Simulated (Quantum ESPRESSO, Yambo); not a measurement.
Planning a run of Yambo 5.3.0 on BP (honeycomb monolayer). The input:

```
HF_and_locXC
gw0
dyson
ppa
em1d
rim_cut
rim_w
RandQpts= 3000000
RandGvec= 100 RL
CUTGeo= "slab z"
RandGvecW= 9 RL
EXXRLvcs= 68 Ry
VXCRLvcs= 272 Ry
Chimod= "HARTREE"
% BndsRnXp
 1 | 119 |
%
NGsBlkXp= 13 Ry
% LongDrXp
 1 | 1 | 0 |
%
% GbndRnge
 1 | 119 |
%
DysSolver= "n"
ExtendOut
PPAPntXp= 27.21138 eV
% QPkrange
 1 | 12 | 3 | 7 |
%
```

```sh
OMP_NUM_THREADS=1 mpirun -n 4 yambo -F gw1.in -J gw1 -C gw1 > gw1.log
```

The stored states that it reads are on a 9×9×1 mesh. The cell holds 2 atoms: 1 B and 1 P. Its edges and angles: a = 3.213 Å, b = 3.213 Å, c = 14.000 Å, α = 90.0°, β = 90.0°, γ = 120.0°. Vacuum lies along c.

Question: How long will it take on 4 MPI ranks of Arm Neoverse V1, shared host, and how much memory?

It took 48 min; on shared hardware allow 24 min to 1.6 h. Peak host memory was 2.3 GiB.

The screening grows as filled bands × empty bands × pairs of k points, times the square of the screening basis for the matrix.

[Paths, hosts, dates, memory and timing lines, banners, echoed tables and standing remarks are left out of the program output.]

[Logs are printed without paths, hosts, clocks, repeated set-up lines and the standing remarks that a program may print on its own settings, such as how far it seeks lower states.]

[Runs of the session that timed out or met a known fault of the program may be left out.]

[Hosts, paths, dates, database ids (printed as entryN), source tags and the programs' standing remarks are cut or masked in the printed files.]

[This study's Quantum ESPRESSO runs used version 7.5.]
